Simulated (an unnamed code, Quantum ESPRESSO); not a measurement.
**GdPd3 (Pm-3m): zone-centre phonons**

Which modes does GdPd3 (Pm-3m) have at the zone centre?

Calculated with Quantum ESPRESSO 7.5; DFT PBEsol, scalar-relativistic, plane waves, PseudoDojo norm-conserving, 4f in core pseudopotentials.

The database entry behind the starting cell differs from later determinations by our own check (about 0.3 % short), so it need not match the best structure at ambient conditions.

In doubt: a PseudoDojo file used here is known to give poor structures and forces, which bears on pressures, cells, forces and phonons.

### 1. The structure

It takes space group Pm-3m (No. 221, cubic). The conventional cell has a = 4.080 Å, b = 4.080 Å, c = 4.080 Å, α = 90.00°, β = 90.00°, γ = 90.00°. Nearest to Gd lie 12 Pd at 2.88 Å. Nearest to Pd lie 4 Gd at 2.88 Å and 8 Pd at 2.88 Å. Farther neighbours are not listed.

### 2. A first look

A cheap run with smearing and empty bands tells whether the crystal has a gap, which decides between fixed occupations and smearing later on.

The input, probe.in:

```
&CONTROL
  calculation = 'scf'
  prefix      = 'x'
  outdir      = './tmp'
  pseudo_dir  = './pseudo'
  tprnfor     = .true.
  tstress     = .true.
  verbosity   = 'high'
/
&SYSTEM
  ibrav       = 1
  celldm(1)   = 7.71008259
  nat         = 4
  ntyp        = 2
  ecutwfc     = 82.0
  input_dft   = 'pbesol'
  occupations = 'smearing'
  smearing    = 'gaussian'
  degauss     = 0.01
/
&ELECTRONS
  conv_thr         = 1.0d-07
  mixing_beta      = 0.7
  electron_maxstep = 100
/
ATOMIC_SPECIES
 Gd    157.2500  Gd.upf
 Pd    106.4200  Pd.upf
ATOMIC_POSITIONS crystal
 Gd     0.000000000   0.000000000   0.000000000
 Pd     0.000000000   0.500000000   0.500000000
 Pd     0.500000000   0.000000000   0.500000000
 Pd     0.500000000   0.500000000   0.000000000
K_POINTS automatic
 4 4 4 0 0 0
```

Started as:

```console
> OMP_NUM_THREADS=1 mpirun -n 8 pw.x -nk 8 -in probe.in > probe.out
```

Log:

```text
[banners, grids, parts of the stress and lines that vanish by symmetry left out]
Program PWSCF v.7.5
     IMPORTANT: XC functional enforced from input :
     Exchange-correlation= PBESOL
                           (   1   4  10   8   0   0   0)
[...]
kinetic-energy cutoff     =      82.0000  Ry
     charge density cutoff     =     328.0000  Ry
     scf convergence threshold =      1.0E-07
[...]
Exchange-correlation= PBESOL
                           (   1   4  10   8   0   0   0)
[...]
48 Sym. Ops., with inversion, found
[...]
(     0          1          0      )
                  (     0          0          1      )
[...]
(  0.0000000  1.0000000  0.0000000 )
                  (  0.0000000  0.0000000  1.0000000 )
[...]
(     0         -1          0      )
[...]
(     1          0          0      )
[...]
( -1.0000000  0.0000000  0.0000000 )
                  (  0.0000000  1.0000000  0.0000000 )
[...]
number of k points=    10  Gaussian smearing, width (Ry)=  0.0100
[...]
End of self-consistent calculation
[...]
the Fermi energy is    18.0701 ev
!    total energy              =    -892.46606866 Ry
[...]
convergence has been achieved in  10 iterations
[...]
atom    1 type  1   force =     0.00000000    0.00000000    0.00000000
     atom    2 type  2   force =     0.00000000    0.00000000    0.00000000
     atom    3 type  2   force =     0.00000000    0.00000000    0.00000000
     atom    4 type  2   force =     0.00000000    0.00000000    0.00000000
[...]
Total force =     0.000000     Total SCF correction =     0.000000
[...]
total   stress  (Ry/bohr**3)                   (kbar)     P=       -9.48
[...]
XML data file, charge density, pseudopotentials, collected wavefunctions

   JOB DONE.
```

Run time: 9.4 s. Hardware: 8 MPI ranks of Arm Neoverse V1, shared host; 74 s of CPU time.

Read from the output:

```yaml
volume_per_atom: 16.98 Å³
pressure: -0.9480 GPa
gap_on_the_k_mesh: 0 eV
```

No gap opens on this mesh, so smearing is kept; the start stands at -0.95 GPa.

### 3. Relaxation

The relaxation runs at a cutoff a fifth above that of the response, since stress converges more slowly with the basis than frequencies do. Forces and stress are brought to rest with tight thresholds.

The input, relax.in:

```
&CONTROL
  calculation   = 'vc-relax'
  prefix        = 'x'
  outdir        = './tmp'
  pseudo_dir    = './pseudo'
  tprnfor       = .true.
  tstress       = .true.
  forc_conv_thr = 2.0d-05
  etot_conv_thr = 1.0d-07
  nstep         = 40
/
&SYSTEM
  ibrav       = 1
  celldm(1)   = 7.71008259
  nat         = 4
  ntyp        = 2
  ecutwfc     = 98
  input_dft   = 'pbesol'
  occupations = 'smearing'
  smearing    = 'mv'
  degauss     = 0.02
/
&ELECTRONS
  conv_thr         = 1.0d-11
  mixing_beta      = 0.7
  electron_maxstep = 100
/
&IONS
/
&CELL
  press_conv_thr = 0.2
/
ATOMIC_SPECIES
 Gd    157.2500  Gd.upf
 Pd    106.4200  Pd.upf
ATOMIC_POSITIONS crystal
 Gd     0.000000000   0.000000000   0.000000000
 Pd     0.000000000   0.500000000   0.500000000
 Pd     0.500000000   0.000000000   0.500000000
 Pd     0.500000000   0.500000000   0.000000000
K_POINTS automatic
 8 8 8 0 0 0
```

Started as:

```console
> OMP_NUM_THREADS=1 mpirun -n 8 pw.x -nk 8 -in relax.in > relax.out
```

Log:

```text
[banners, grids, parts of the stress and lines that vanish by symmetry left out]
[banner, memory and clock lines left out]
Program PWSCF v.7.5

[...]
Exchange-correlation= PBESOL
                           (   1   4  10   8   0   0   0)
[...]
kinetic-energy cutoff     =      98.0000  Ry
     charge density cutoff     =     392.0000  Ry
     scf convergence threshold =      1.0E-11
[...]
energy convergence thresh.=      1.0E-07
     force convergence thresh. =      2.0E-05
     press convergence thresh. =      2.0E-01
     Exchange-correlation= PBESOL
                           (   1   4  10   8   0   0   0)
[...]
48 Sym. Ops., with inversion, found
[...]
number of k points=    35  Marzari-Vanderbilt smearing, width (Ry)=  0.0200
[...]
End of self-consistent calculation
[...]
the Fermi energy is    17.6268 ev
!    total energy              =    -892.46327922 Ry
[...]
convergence has been achieved in  13 iterations
[...]
atom    1 type  1   force =     0.00000000    0.00000000    0.00000000
     atom    2 type  2   force =     0.00000000    0.00000000    0.00000000
     atom    3 type  2   force =     0.00000000    0.00000000    0.00000000
     atom    4 type  2   force =     0.00000000    0.00000000    0.00000000
     Total force =     0.000000     Total SCF correction =     0.000000
[...]
total   stress  (Ry/bohr**3)                   (kbar)     P=      -15.37
[...]
number of bfgs steps    =   0
[...]
CELL_PARAMETERS (alat=  7.71008259)
[...]
ATOMIC_POSITIONS (crystal)
Gd               0.0000000000        0.0000000000        0.0000000000
Pd               0.0000000000        0.5000000000        0.5000000000
Pd               0.5000000000        0.0000000000        0.5000000000
Pd               0.5000000000        0.5000000000        0.0000000000
[...]
New effective cutoffs (rho, wfc):  393.88   98.51
[...]
End of self-consistent calculation
[...]
the Fermi energy is    17.8025 ev
!    total energy              =    -892.46351988 Ry
[...]
convergence has been achieved in   7 iterations
[...]
atom    1 type  1   force =     0.00000000    0.00000000    0.00000000
     atom    2 type  2   force =     0.00000000    0.00000000    0.00000000
     atom    3 type  2   force =     0.00000000    0.00000000    0.00000000
     atom    4 type  2   force =     0.00000000    0.00000000    0.00000000
     Total force =     0.000000     Total SCF correction =     0.000000
[...]
total   stress  (Ry/bohr**3)                   (kbar)     P=       -4.31
[...]
number of bfgs steps    =   1
[...]
CELL_PARAMETERS (alat=  7.71008259)
[...]
ATOMIC_POSITIONS (crystal)
[...]
New effective cutoffs (rho, wfc):  394.68   98.71
[...]
End of self-consistent calculation
[...]
the Fermi energy is    17.8710 ev
!    total energy              =    -892.46353973 Ry
[...]
convergence has been achieved in   9 iterations
[...]
atom    1 type  1   force =     0.00000000    0.00000000    0.00000000
     atom    2 type  2   force =     0.00000000    0.00000000    0.00000000
     atom    3 type  2   force =     0.00000000    0.00000000    0.00000000
     atom    4 type  2   force =     0.00000000    0.00000000    0.00000000
     Total force =     0.000000     Total SCF correction =     0.000000
[...]
total   stress  (Ry/bohr**3)                   (kbar)     P=        0.09
[...]
number of bfgs steps    =   2
[...]
small trust_radius: resetting bfgs history
[...]
CELL_PARAMETERS (alat=  7.71008259)
[...]
ATOMIC_POSITIONS (crystal)
[...]
New effective cutoffs (rho, wfc):  394.67   98.71
[...]
End of self-consistent calculation
[...]
the Fermi energy is    17.8699 ev
!    total energy              =    -892.46353974 Ry
[...]
convergence has been achieved in   7 iterations
[...]
atom    1 type  1   force =     0.00000000    0.00000000    0.00000000
     atom    2 type  2   force =     0.00000000    0.00000000    0.00000000
     atom    3 type  2   force =     0.00000000    0.00000000    0.00000000
     atom    4 type  2   force =     0.00000000    0.00000000    0.00000000
     Total force =     0.000000     Total SCF correction =     0.000000
[...]
total   stress  (Ry/bohr**3)                   (kbar)     P=        0.02
[...]
bfgs converged in   4 scf cycles and   3 bfgs steps
[...]
End of BFGS Geometry Optimization
     Final enthalpy           =    -892.4635397401 Ry
     File ./tmp/x.bfgs deleted, as requested
[...]
CELL_PARAMETERS (alat=  7.71008259)
[...]
ATOMIC_POSITIONS (crystal)
[...]
Pd               0.5000000000        0.0000000000        0.5000000000
Pd               0.5000000000        0.5000000000        0.0000000000
[...]
Final scf calculation at the relaxed structure.
[...]
kinetic-energy cutoff     =      98.0000  Ry
     charge density cutoff     =     392.0000  Ry
     scf convergence threshold =      1.0E-13
[...]
press convergence thresh. =      2.0E-01
     Exchange-correlation= PBESOL
                           (   1   4  10   8   0   0   0)
[...]
48 Sym. Ops., with inversion, found
[...]
number of k points=    35  Marzari-Vanderbilt smearing, width (Ry)=  0.0200
[...]
End of self-consistent calculation
[...]
the Fermi energy is    17.8699 ev
!    total energy              =    -892.46352946 Ry
[...]
convergence has been achieved in  14 iterations
[...]
atom    1 type  1   force =     0.00000000    0.00000000    0.00000000
     atom    2 type  2   force =     0.00000000    0.00000000    0.00000000
     atom    3 type  2   force =     0.00000000    0.00000000    0.00000000
     atom    4 type  2   force =     0.00000000    0.00000000    0.00000000
     Total force =     0.000000     Total SCF correction =     0.000000
[...]
total   stress  (Ry/bohr**3)                   (kbar)     P=        0.01
[...]
XML data file, charge density, pseudopotentials, collected wavefunctions
```

The job ended after 2.6 min (8 MPI ranks; 20 min of CPU time).

Step by step:

| step | energy less that of the first step (eV) | largest force (eV/Å) | pressure (GPa) | volume (Å³) |
| --- | --- | --- | --- | --- |
| 1 | 0.0000 | 0.0000 | -1.54 | 67.92 |
| 2 | -0.0033 | 0.0000 | -0.43 | 67.39 |
| 3 | -0.0035 | 0.0000 | 0.01 | 67.18 |
| 4 | -0.0035 | 0.0000 | 0.00 | 67.18 |
| 5 | -0.0034 | 0.0000 | 0.00 | 67.18 |

| conventional cell, symmetrised | before | after | change |
| --- | --- | --- | --- |
| a (Å) | 4.080 | 4.065 | -0.4 % |
| b (Å) | 4.080 | 4.065 | -0.4 % |
| c (Å) | 4.080 | 4.065 | -0.4 % |
| volume (Å³/atom) | 16.98 | 16.80 | -1.1 % |

The relaxed structure:

```
Gd Pd
1.0
     4.06528    0.00000    0.00000
     0.00000    4.06528    0.00000
     0.00000    0.00000    4.06528
Gd Pd
1 3
Direct
  0.00000 0.00000 0.00000
  0.00000 0.50000 0.50000
  0.50000 0.00000 0.50000
  0.50000 0.50000 0.00000
```

The last row of the table of steps is pw.x's closing run on a basis chosen anew for the final cell, so its energy can jump.

Read from the output:

* volume per atom: 16.80 Å³
* pressure: 0.001 GPa

The volume changes by -1.1 % from the cell with which this run began.

### 4. Ground state

Perturbation theory inherits every error of the wavefunctions, so the threshold is set near the limit of the arithmetic. Smearing stays on, as the first look found no gap above 0.3 eV.

The input, scf.in:

```
&CONTROL
  calculation = 'scf'
  prefix      = 'x'
  outdir      = './tmp'
  pseudo_dir  = './pseudo'
  tprnfor     = .true.
  tstress     = .true.
/
&SYSTEM
  ibrav       = 1
  celldm(1)   = 7.68226632
  nat         = 4
  ntyp        = 2
  ecutwfc     = 82.0
  input_dft   = 'pbesol'
  occupations = 'smearing'
  smearing    = 'mv'
  degauss     = 0.02
/
&ELECTRONS
  conv_thr         = 1.0d-12
  mixing_beta      = 0.7
  electron_maxstep = 100
/
ATOMIC_SPECIES
 Gd    157.2500  Gd.upf
 Pd    106.4200  Pd.upf
ATOMIC_POSITIONS crystal
 Gd     0.000000000   0.000000000   0.000000000
 Pd     0.000000000   0.500000000   0.500000000
 Pd     0.500000000   0.000000000   0.500000000
 Pd     0.500000000   0.500000000   0.000000000
K_POINTS automatic
 8 8 8 0 0 0
```

Started as:

```console
> OMP_NUM_THREADS=1 mpirun -n 8 pw.x -nk 8 -in scf.in > scf.out
```

Log:

```text
[banners, grids, parts of the stress and lines that vanish by symmetry left out]
[banner, memory and clock lines left out]
Program PWSCF v.7.5

[...]
Exchange-correlation= PBESOL
                           (   1   4  10   8   0   0   0)
[...]
kinetic-energy cutoff     =      82.0000  Ry
     charge density cutoff     =     328.0000  Ry
     scf convergence threshold =      1.0E-12
[...]
Exchange-correlation= PBESOL
                           (   1   4  10   8   0   0   0)
[...]
48 Sym. Ops., with inversion, found
[...]
number of k points=    35  Marzari-Vanderbilt smearing, width (Ry)=  0.0200
[...]
End of self-consistent calculation
[...]
the Fermi energy is    17.8700 ev
!    total energy              =    -892.46337067 Ry
[...]
convergence has been achieved in  15 iterations
[...]
atom    1 type  1   force =     0.00000000    0.00000000    0.00000000
     atom    2 type  2   force =     0.00000000    0.00000000    0.00000000
     atom    3 type  2   force =     0.00000000    0.00000000    0.00000000
     atom    4 type  2   force =     0.00000000    0.00000000    0.00000000
     Total force =     0.000000     Total SCF correction =     0.000000
[...]
total   stress  (Ry/bohr**3)                   (kbar)     P=        0.12
[...]
XML data file, charge density, pseudopotentials, collected wavefunctions
```

Elapsed: 31 s, on 8 MPI ranks.

Numbers from this step:

| Item | Value |
| --- | --- |
| pressure | 0.01200 GPa |

The cell stands at 0.012 GPa, close enough for phonons.

[end of part 1 of 3]

[Host names and launcher messages were left out of these logs when they were recorded.]

[Logs are printed without paths, hosts, clocks, repeated set-up lines and the standing remarks that a program may print on its own settings, such as how far it seeks lower states.]

[Hosts, paths, dates, database ids (printed as entryN), source tags and the programs' standing remarks are cut or masked in the printed files.]
